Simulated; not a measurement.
# Ba on Au(111): change of the work function

Wanted: Δφ(θ) for Ba/Au(111), starting from the fcc site.

Calculated with an electronic-structure code; plane-wave DFT, PBE, built-in PAW.

### 1. Set-up

The cell holds 4 atoms: 4 Au. Its edges and angles: a = 2.885 Å, b = 2.885 Å, c = 25.067 Å, α = 90.0°, β = 90.0°, γ = 60.0°. Vacuum lies along c.

### 2. The clean slab

The bare slab comes first, as the zero from which every change is counted. The two lowest layers are held at bulk places and the upper ones relax. The dipole correction removes the false field that a one-sided slab makes across the periodic vacuum, so each face gets a flat vacuum level of its own.

Contents of input.yaml:

```yaml
crystal:
  lattice:
    - [2.8849956672, 0.0, 0.0]
    - [1.4424978336, 2.4984795376, 0.0]
    - [0.0, 0.0, 25.0667672949]
  atoms:
    - { symbol: Au, position: [0.0, 0.0, 0.3590411118] }
    - { symbol: Au, position: [0.3333333333, 0.3333333333, 0.4530137039] }
    - { symbol: Au, position: [0.6666666667, 0.6666666667, 0.5469862961] }
    - { symbol: Au, position: [0.0, 0.0, 0.6409588882] }
kpoints:
  mp_grid: { grid: [12, 12, 1] }
hamiltonian:
  xc: pbe
scf:
  occupations: { method: fermi_dirac, width: 0.1 }
  convergence: { dr2_threshold: 1.0e-08 }
efield:
  axis: 3
  dipole_correction: true
  ramp_position: 0.97
  ramp_width: 0.06
relax:
  f_tol: 0.02
  max_steps: 60
  constraints: [{ sites: [0, 1] }]
output:
  write_potential: true
  write_density: true
  volumetric_format: npy
```

The run is started by

```bash
> dft run input.yaml --threads 4 --pin off --max-ram 16384MiB --backend cpu --events-out ev --progress --plain --runs-dir out
```

Numbers of over 12 decimals in the logs are rounded to 6 here.

What it wrote:

```text
Engine: dft, aarch64-unknown-linux-gnu
Pseudopotentials: kind: paw
Pseudopotential: Au, paw, valence charge 19, recommended cutoff 420 eV (normal), Au.paw
Functional definition: PBE
  parameter kappa = 0.804
  parameter beta = 0.066725
  exchange = pbe_x(kappa = kappa, mu = beta*pi^2/3)
  correlation = pbe_c(beta = beta)
Crystal: 4 atoms, lattice volume = 180.684 Å³
Basis set: ecut = 420 eV, 3551 PW (Γ), exchange–correlation on 40×40×360 points (8 copies of the dense FFT grid, shifted against one another)
Bands: 46, of which v1, the nominal top of the filled ones, is band 38 counted from 1 (37 counted from 0)
Symmetry: 6 space group operations
k-points: 19 of 144 (time reversal used)
Non-local potential: Au, projectors of the file, l = 0: 3, l = 1: 2, l = 2: 2, l = 3: 1
PAW form: soft (Blöchl's): semilocal exchange-correlation on the pseudo side does not see the compensation charge
PAW one-centre angular grid: Au, 590 points (default); XC on 64 Gauss nodes
Initial density: superposition of atomic densities (neutral atoms: chi_scale 0, normalization atom), corrected by the library's trained network
Initial wavefunctions: pseudopotential atomic-orbital guess
Functional: x = pbe(κ = 0.804, μ = 0.219515), c = pbe(β = 0.066725)
SCF iter   1: F=—  HF=-52596.643584 eV  |F-HF|=—  |Δ(HF+E_count)|=         —  Δρ=2.65e-3  dr2=1.90e-1  ethr=1.77e-3  p=0.000 e·Å  D=2.37e-14 V/Å  ΔV_dip=-0.00 eV  dr2_dipole=3.35e-8  V_vac-E_F(+/−)=4.66/4.66 eV  ⟨swp⟩=8.5  Hψ=3805  notcnv=0  defer=13
efield: sawtooth ramp at fractional position 0.9700 (set: `efield.ramp_position`, or a place that a band, a saddle search or an elastic batch's reference lends), width 0.0600; the density the first Hamiltonian is built on has a dipole p = 0.000 e·Å; the dipole correction subtracts the counter field D = 2.37e-14 V/Å, which shifts the + side's vacuum level by -0.00 eV against the − side's; the planar-averaged density in the ramp window peaks in size at 8.1e-6 e/Å³
preconditioner: auto → LDOS  [metal: Δε(μ)=0.172 eV  Ē_g=9.110 eV  σ=0.100 eV  W_gap=0.38  n_scr=18 (ndim 8)  ℏωp=18.3 eV  f_vac=0.579  D(μ)=1.84/eV (n_scr^D=10)  β→1.0]
SCF iter   2: F=—  HF=-52596.644385 eV  |F-HF|=—  |Δ(HF+E_count)|=   8.01e-4  Δρ=2.54e-3  dr2=2.99e-2  ethr=2.50e-4  p=-0.000 e·Å  D=-4.26e-5 V/Å  ΔV_dip=0.00 eV  dr2_dipole=1.06e-8  V_vac-E_F(+/−)=5.15/5.15 eV  ⟨swp⟩=2.2  Hψ=1469  notcnv=0  defer=30
SCF iter   3: F=—  HF=-52596.638968 eV  |F-HF|=—  |Δ(HF+E_count)|=   5.42e-3  Δρ=5.04e-4  dr2=1.80e-3  ethr=3.94e-5  p=-0.000 e·Å  D=-1.46e-5 V/Å  ΔV_dip=0.00 eV  dr2_dipole=1.40e-8  V_vac-E_F(+/−)=5.06/5.05 eV  ⟨swp⟩=2.0  Hψ=1309  notcnv=0  defer=30
SCF iter   4: F=—  HF=-52596.638909 eV  |F-HF|=—  |Δ(HF+E_count)|=   5.84e-5  Δρ=2.39e-4  dr2=4.64e-4  ethr=2.37e-6  p=-0.000 e·Å  D=-5.95e-6 V/Å  ΔV_dip=0.00 eV  dr2_dipole=7.80e-11  V_vac-E_F(+/−)=5.08/5.08 eV  ⟨swp⟩=2.3  Hψ=1444  notcnv=0  defer=30
SCF iter   5: F=—  HF=-52596.638839 eV  |F-HF|=—  |Δ(HF+E_count)|=   7.03e-5  Δρ=6.27e-5  dr2=1.28e-5  ethr=6.10e-7  p=-0.000 e·Å  D=-2.82e-6 V/Å  ΔV_dip=0.00 eV  dr2_dipole=2.92e-11  V_vac-E_F(+/−)=5.09/5.09 eV  ⟨swp⟩=2.1  Hψ=1264  notcnv=0  defer=30
SCF iter   6: F=—  HF=-52596.638844 eV  |F-HF|=—  |Δ(HF+E_count)|=   5.10e-6  Δρ=1.93e-5  dr2=5.64e-7  ethr=1.69e-8  p=-0.000 e·Å  D=-1.44e-6 V/Å  ΔV_dip=0.00 eV  dr2_dipole=5.84e-11  V_vac-E_F(+/−)=5.09/5.09 eV  ⟨swp⟩=3.1  Hψ=1625  notcnv=0  defer=30
SCF iter   7: F=—  HF=-52596.638889 eV  |F-HF|=—  |Δ(HF+E_count)|=   4.47e-5  Δρ=6.30e-6  dr2=5.34e-8  ethr=7.43e-10  p=-0.000 e·Å  D=-6.30e-7 V/Å  ΔV_dip=0.00 eV  dr2_dipole=1.48e-11  V_vac-E_F(+/−)=5.09/5.09 eV  ⟨swp⟩=2.1  Hψ=1289  notcnv=0  defer=30
SCF iter   8: F=-52596.638889 eV  HF=-52596.638889 eV  |F-HF|=8.84e-9  |Δ(HF+E_count)|=   2.57e-7  Δρ=1.33e-6  dr2=2.77e-9  ethr=1.32e-11  p=-0.000 e·Å  D=-8.92e-8 V/Å  ΔV_dip=0.00 eV  dr2_dipole=6.00e-13  V_vac-E_F(+/−)=5.09/5.09 eV  ⟨swp⟩=10.5  Hψ=6252  notcnv=0
SCF 1 converged in 8 iterations: F = -52596.638889 eV  dr2 = 2.77e-9
  greatest PAW one-centre occupation: 1.000 electrons in one spin orbital (limit 2), on the Au atom at site 0 (counted from 0), in its partial waves of l = 0
relax step   1: F+E_penalty+E_count = -52596.63888925 eV  Δ(F+E_penalty+E_count) = +0.000e0 eV  max|allowed force component| = 4.529e-1 eV/Å  Δτ_max = 0.0000 Å  (8 SCF iters, accepted)
Initial density: handed on by an earlier stage of this run
Initial wavefunctions: those handed on with the density
iter 1 solved again at ethr=6.60e-5 eV; its pass at ethr=3.10e-3 eV (dr2=5.02e-2 eV) is discarded
SCF iter   1: F=—  HF=-52596.690389 eV  |F-HF|=—  |Δ(HF+E_count)|=         —  Δρ=5.26e-3  dr2=5.37e-2  ethr=6.60e-5  p=0.000 e·Å  D=2.11e-6 V/Å  ΔV_dip=-0.00 eV  dr2_dipole=6.16e-4  V_vac-E_F(+/−)=5.11/5.11 eV  ⟨swp⟩=2.0  Hψ=3735  notcnv=0  defer=19
efield: sawtooth ramp at fractional position 0.9700 (set: `efield.ramp_position`, or a place that a band, a saddle search or an elastic batch's reference lends), width 0.0600; the density the first Hamiltonian is built on has a dipole p = 0.000 e·Å; the dipole correction subtracts the counter field D = 2.11e-6 V/Å, which shifts the + side's vacuum level by -0.00 eV against the − side's; the planar-averaged density in the ramp window peaks in size at 1.2e-5 e/Å³
preconditioner: auto → LDOS  [metal: Δε(μ)=0.042 eV  Ē_g=9.104 eV  σ=0.100 eV  W_gap=0.10  n_scr=18 (ndim 8)  ℏωp=18.3 eV  f_vac=0.572  D(μ)=2.06/eV (n_scr^D=10)  β→1.0]
SCF iter   2: F=—  HF=-52596.694778 eV  |F-HF|=—  |Δ(HF+E_count)|=   4.39e-3  Δρ=3.93e-3  dr2=9.20e-2  ethr=6.60e-5  p=0.004 e·Å  D=3.99e-3 V/Å  ΔV_dip=-0.10 eV  dr2_dipole=1.25e-2  V_vac-E_F(+/−)=4.99/5.09 eV  ⟨swp⟩=2.4  Hψ=1486  notcnv=0  defer=19
SCF iter   3: F=—  HF=-52596.676926 eV  |F-HF|=—  |Δ(HF+E_count)|=   1.79e-2  Δρ=6.43e-4  dr2=3.08e-3  ethr=6.60e-5  p=-0.002 e·Å  D=-1.74e-3 V/Å  ΔV_dip=0.04 eV  dr2_dipole=9.43e-4  V_vac-E_F(+/−)=5.14/5.10 eV  ⟨swp⟩=2.1  Hψ=1442  notcnv=0  defer=19
SCF iter   4: F=—  HF=-52596.676902 eV  |F-HF|=—  |Δ(HF+E_count)|=   2.43e-5  Δρ=3.74e-4  dr2=7.20e-4  ethr=4.05e-6  p=-0.002 e·Å  D=-2.42e-3 V/Å  ΔV_dip=0.06 eV  dr2_dipole=5.96e-5  V_vac-E_F(+/−)=5.15/5.09 eV  ⟨swp⟩=2.1  Hψ=1311  notcnv=0  defer=22
SCF iter   5: F=—  HF=-52596.676753 eV  |F-HF|=—  |Δ(HF+E_count)|=   1.49e-4  Δρ=7.00e-5  dr2=3.56e-5  ethr=9.47e-7  p=-0.003 e·Å  D=-3.00e-3 V/Å  ΔV_dip=0.08 eV  dr2_dipole=5.36e-6  V_vac-E_F(+/−)=5.17/5.09 eV  ⟨swp⟩=2.1  Hψ=1300  notcnv=0  defer=22
[...]
efield: sawtooth ramp at fractional position 0.9700 (set: `efield.ramp_position`, or a place that a band, a saddle search or an elastic batch's reference lends), width 0.0600; the density the first Hamiltonian is built on has a dipole p = -0.003 e·Å; the dipole correction subtracts the counter field D = -2.99e-3 V/Å, which shifts the + side's vacuum level by +0.08 eV against the − side's; the planar-averaged density in the ramp window peaks in size at 1.1e-5 e/Å³
preconditioner: auto → LDOS  [metal: Δε(μ)=0.030 eV  Ē_g=9.090 eV  σ=0.100 eV  W_gap=0.07  n_scr=18 (ndim 8)  ℏωp=18.3 eV  f_vac=0.571  D(μ)=2.08/eV (n_scr^D=10)  β→1.0]
SCF iter   2: F=—  HF=-52596.680183 eV  |F-HF|=—  |Δ(HF+E_count)|=   3.19e-5  Δρ=1.03e-3  dr2=4.91e-3  ethr=7.51e-6  p=-0.001 e·Å  D=-1.07e-3 V/Å  ΔV_dip=0.03 eV  dr2_dipole=1.07e-3  V_vac-E_F(+/−)=5.12/5.09 eV  ⟨swp⟩=2.3  Hψ=1669  notcnv=0  defer=32
SCF iter   3: F=—  HF=-52596.679185 eV  |F-HF|=—  |Δ(HF+E_count)|=   9.98e-4  Δρ=1.75e-4  dr2=8.20e-5  ethr=6.46e-6  p=-0.003 e·Å  D=-2.60e-3 V/Å  ΔV_dip=0.07 eV  dr2_dipole=9.63e-6  V_vac-E_F(+/−)=5.16/5.09 eV  ⟨swp⟩=2.0  Hψ=1319  notcnv=0  defer=32
SCF iter   4: F=—  HF=-52596.679167 eV  |F-HF|=—  |Δ(HF+E_count)|=   1.78e-5  Δρ=6.40e-5  dr2=1.93e-5  ethr=1.08e-7  p=-0.003 e·Å  D=-2.59e-3 V/Å  ΔV_dip=0.06 eV  dr2_dipole=7.14e-6  V_vac-E_F(+/−)=5.15/5.09 eV  ⟨swp⟩=3.1  Hψ=1610  notcnv=0  defer=32
SCF iter   5: F=—  HF=-52596.679194 eV  |F-HF|=—  |Δ(HF+E_count)|=   2.68e-5  Δρ=3.22e-5  dr2=5.78e-6  ethr=2.54e-8  p=-0.003 e·Å  D=-2.71e-3 V/Å  ΔV_dip=0.07 eV  dr2_dipole=1.92e-6  V_vac-E_F(+/−)=5.16/5.09 eV  ⟨swp⟩=2.3  Hψ=1097  notcnv=0  defer=32
SCF iter   6: F=—  HF=-52596.679242 eV  |F-HF|=—  |Δ(HF+E_count)|=   4.82e-5  Δρ=7.79e-6  dr2=3.31e-7  ethr=7.61e-9  p=-0.003 e·Å  D=-2.76e-3 V/Å  ΔV_dip=0.07 eV  dr2_dipole=1.31e-7  V_vac-E_F(+/−)=5.16/5.09 eV  ⟨swp⟩=2.6  Hψ=1366  notcnv=0  defer=32
SCF iter   7: F=-52596.679242 eV  HF=-52596.679242 eV  |F-HF|=2.74e-8  |Δ(HF+E_count)|=   1.23e-9  Δρ=2.02e-6  dr2=8.87e-9  ethr=1.32e-11  p=-0.003 e·Å  D=-2.78e-3 V/Å  ΔV_dip=0.07 eV  dr2_dipole=7.36e-10  V_vac-E_F(+/−)=5.16/5.09 eV  ⟨swp⟩=8.9  Hψ=6680  notcnv=0
SCF 3 converged in 7 iterations: F = -52596.679242 eV  dr2 = 8.87e-9
relax step   3: F+E_penalty+E_count = -52596.67924179 eV  Δ(F+E_penalty+E_count) = -2.442e-3 eV  max|allowed force component| = 3.338e-2 eV/Å  Δτ_max = 0.0445 Å  (7 SCF iters, accepted)
SCF iter   1: F=—  HF=-52596.679325 eV  |F-HF|=—  |Δ(HF+E_count)|=         —  Δρ=2.15e-4  dr2=1.30e-4  ethr=1.62e-6  p=-0.003 e·Å  D=-2.78e-3 V/Å  ΔV_dip=0.07 eV  dr2_dipole=2.24e-5  V_vac-E_F(+/−)=5.16/5.09 eV  ⟨swp⟩=3.0  Hψ=1833  notcnv=0  defer=33
efield: sawtooth ramp at fractional position 0.9700 (set: `efield.ramp_position`, or a place that a band, a saddle search or an elastic batch's reference lends), width 0.0600; the density the first Hamiltonian is built on has a dipole p = -0.003 e·Å; the dipole correction subtracts the counter field D = -2.78e-3 V/Å, which shifts the + side's vacuum level by +0.07 eV against the − side's; the planar-averaged density in the ramp window peaks in size at 1.2e-5 e/Å³
preconditioner: auto → LDOS  [metal: Δε(μ)=0.025 eV  Ē_g=9.092 eV  σ=0.100 eV  W_gap=0.06  n_scr=18 (ndim 8)  ℏωp=18.3 eV  f_vac=0.571  D(μ)=2.08/eV (n_scr^D=10)  β→1.0]
SCF iter   2: F=—  HF=-52596.679299 eV  |F-HF|=—  |Δ(HF+E_count)|=   2.61e-5  Δρ=1.39e-4  dr2=8.08e-5  ethr=1.71e-7  p=-0.003 e·Å  D=-3.01e-3 V/Å  ΔV_dip=0.08 eV  dr2_dipole=1.09e-5  V_vac-E_F(+/−)=5.17/5.09 eV  ⟨swp⟩=2.6  Hψ=1757  notcnv=0  defer=33
SCF iter   3: F=—  HF=-52596.679293 eV  |F-HF|=—  |Δ(HF+E_count)|=   5.89e-6  Δρ=2.59e-5  dr2=1.41e-6  ethr=1.06e-7  p=-0.003 e·Å  D=-2.83e-3 V/Å  ΔV_dip=0.07 eV  dr2_dipole=1.27e-7  V_vac-E_F(+/−)=5.16/5.09 eV  ⟨swp⟩=2.0  Hψ=1266  notcnv=0  defer=33
SCF iter   4: F=—  HF=-52596.679345 eV  |F-HF|=—  |Δ(HF+E_count)|=   5.24e-5  Δρ=7.47e-6  dr2=1.30e-7  ethr=1.86e-9  p=-0.003 e·Å  D=-2.85e-3 V/Å  ΔV_dip=0.07 eV  dr2_dipole=3.26e-9  V_vac-E_F(+/−)=5.16/5.09 eV  ⟨swp⟩=2.8  Hψ=1607  notcnv=0  defer=33
SCF iter   5: F=-52596.679345 eV  HF=-52596.679345 eV  |F-HF|=1.63e-8  |Δ(HF+E_count)|=   1.80e-9  Δρ=1.58e-6  dr2=5.83e-9  ethr=1.32e-11  p=-0.003 e·Å  D=-2.84e-3 V/Å  ΔV_dip=0.07 eV  dr2_dipole=1.44e-10  V_vac-E_F(+/−)=5.16/5.09 eV  ⟨swp⟩=8.5  Hψ=6508  notcnv=0
SCF 4 converged in 5 iterations: F = -52596.679345 eV  dr2 = 5.83e-9
relax step   4: F+E_penalty+E_count = -52596.67934504 eV  Δ(F+E_penalty+E_count) = -1.032e-4 eV  max|allowed force component| = 3.321e-4 eV/Å  Δτ_max = 0.0072 Å  (5 SCF iters, accepted)
NSCF: frozen V_eff on 19 k-points
the band table was solved once a step of the walk had ended and its energy, with any forces and stress, was formed, with the checks that follow a solve (4848 applications of the Hamiltonian). They found nothing against the state; the energy, forces and stress were not computed again (output.eigenvalues in the input reference)
WARN: The input density's exchange-correlation potential varies sharply where the density is thin. Do not read a vacuum level from v_tot or v_xc, or from such a field of the output density. On a cell that repeats whose density bears no net charge and no dipole along the vacuum's axis use v_es (v_loc + v_h of the components); under efield.dipole_correction with no amplitude use v_es + v_field, which holds any external [...]
SCF converged after 5 iterations
Free energy (F): -52596.679345 eV
Harris-Foulkes:  -52596.679345 eV  (|F-HF|=1.63e-8)
Internal energy: -52596.616976 eV  (E = F + TS)
E sigma→0 (E₀):  -52596.648161 eV
Entropy (-TS):   -0.062369 eV (-15.592 meV/atom)
Fermi energy:    4.576791 eV
Dipole field:    D = -0.002861 V/Å  (p = -0.002856 e·Å, saw-weighted, corrected)
Work function:   Φ+ = 5.1611 eV   Φ− = 5.0894 eV
Levels:          The Fermi level and band energies are counted from a zero that moves with the ramp; work functions are not
--- Per-component energies (eV) ---
  E_band       = -2028.269013
  E_kinetic    = 2417.174752
  E_local      = -123812.545826  (includes V_loc(G=0)·N_el)
  E_nonlocal   = 297.482365
  E_hartree    = 60807.441548
  E_xc         = -909.996381
  E_vxc        = -1098.008811  (∫ρ·V_xc dr)
  E_paw        = -38827.364877  (= ΣΔE_a)
  E_vpaw       = -1447.265217  (= ΣTr[D̂ρ^β])
  E_aug_tail   = 0.005791  (compensation charges beyond the density's cutoff)
  E_efield     = 0.000004  (sawtooth field / dipole correction)
  E_vefield    = 0.016680  (∫n·V_field dr)
  E_ewald      = 47431.185648
  E_smearing   = -0.062369  (= −TS)
  E_closure    = 0.000000  (closes the sum)
  Σ components = -52596.679345   (vs F -52596.679345, Δ=0.00e0)
--- Forces (eV/Å), atoms counted from 1 ---
  atom   1  Au    -0.00000000     0.00000000    -0.46100368
  atom   2  Au     0.00000000    -0.00000000     0.46099689
  atom   3  Au     0.00000000    -0.00000000    -0.00028474
  atom   4  Au     0.00000000    -0.00000000     0.00033215
  max |Σ_I F_I| component: 4.06e-5 eV/Å
--- Band table (eV; the first three rows and the last of 19) ---
  k-point 0: bands = [... 34 lower, 1.7691, 2.2535, 2.2535, 2.5120, 2.5120, 3.2454, 4.5875, 8.8871, ... 4 higher]
  k-point 1: bands = [... 34 lower, 1.7913, 1.9875, 2.2470, 2.3346, 2.5176, 3.6533, 5.1813, 8.9999, ... 4 higher]
  k-point 2: bands = [... 34 lower, 1.7371, 1.7451, 2.2250, 2.5297, 2.6213, 4.3338, 6.3960, 9.3547, ... 4 higher]
  k-point 18: bands = [... 34 lower, 2.3516, 2.3787, 7.4935, 7.5162, 7.5524, 8.1112, 9.4211, 9.4522, ... 4 higher]
--- Relaxed structure (4 steps of the walk, 4 accepted, 0 SCFs on fresh bases) ---
  F+E_penalty+E_count = -52596.67934504 eV   max|allowed force component| = 3.321e-4 eV/Å
  atoms:
    - { symbol: Au, position: [0.0, 0.0, 0.359041] }
    - { symbol: Au, position: [0.333333, 0.333333, 0.453014] }
    - { symbol: Au, position: [0.666667, 0.666667, 0.550234] }
    - { symbol: Au, position: [1.4451660324752276e-17, 0, 0.649948] }
```

Run time: 13 s. Hardware: 4 threads of Arm Neoverse V1, shared host; peak memory 0.51 GiB.

The steps of the relaxation:

```
step  energy less that of the first step (eV)  largest force component (eV/Å)
   1                                   0.0000                          0.4529
   2                                  -0.0379                          0.1601
   3                                  -0.0404                          0.0334
   4                                  -0.0405                          0.0003
```

The run keeps the 6 symmetry operations that it works with, so distortions that break them were not tested.

The atoms that moved most (Å):

```csv
atom,dx,dy,dz,length
Au4,0.000,0.000,0.225,0.225
Au3,0.000,0.000,0.081,0.081
```

This step gave:

| Property | Result |
| --- | --- |
| energy at zero smearing | -52596.6482 eV |
| work function, upper face | 5.161 eV |
| work function, lower face | 5.089 eV |
| dipole along the normal | -0.002856 e·Å |
| step between the vacuum levels | 0.07171 eV |

Running mean over 2.356 Å of the planar mean; the ramp of the sawtooth is left out. Table of electron's electrostatic potential energy less the Fermi level by z:

| z (Å) | electron's electrostatic potential energy less the Fermi level (eV) |
| --- | --- |
| 3.5 | 5.09 |
| 4.0 | 5.09 |
| 4.5 | 5.09 |
| 5.0 | 5.09 |
| 5.5 | 5.07 |
| 6.0 | 5.03 |
| 6.5 | 4.84 |
| 7.0 | 4.02 |
| 7.5 | 1.06 |
| 8.0 | -3.47 |
| 8.5 | -7.10 |
| 9.0 | -8.30 |
| 9.5 | -8.57 |
| 10.0 | -8.66 |
| 10.5 | -8.70 |
| 11.0 | -8.73 |
| 11.5 | -8.66 |
| 12.0 | -8.28 |
| 12.5 | -8.00 |
| 13.0 | -8.13 |
| 13.5 | -8.52 |
| 14.0 | -8.47 |
| 14.5 | -7.78 |
| 15.0 | -7.31 |
| 15.5 | -7.54 |
| 16.0 | -8.13 |
| 16.5 | -7.87 |
| 17.0 | -5.77 |
| 17.5 | -1.46 |
| 18.0 | 2.69 |
| 18.5 | 4.60 |
| 19.0 | 5.02 |
| 19.5 | 5.13 |
| 20.0 | 5.15 |
| 20.5 | 5.16 |
| 21.0 | 5.16 |
| 21.5 | 5.16 |
| 22.0 | 5.16 |

The relaxation took 4 steps and lowered the energy by 0.040 eV; the largest force on the free atoms ends at 3.3e-4 eV/Å.

The work function of the upper face is 5.16 eV.

(Continued in part 2 of 3.)

[Logs are printed without paths, hosts, clocks, repeated set-up lines and the standing remarks that a program may print on its own settings, such as how far it seeks lower states.]

[Hosts, paths, dates, database ids (printed as entryN), source tags and the programs' standing remarks are cut or masked in the printed files.]

[Maps of the electrostatic potential energy from the program leave out the sawtooth potential of an applied field or a dipole correction, so their vacuum need not be flat; planar profiles and work functions include it.]
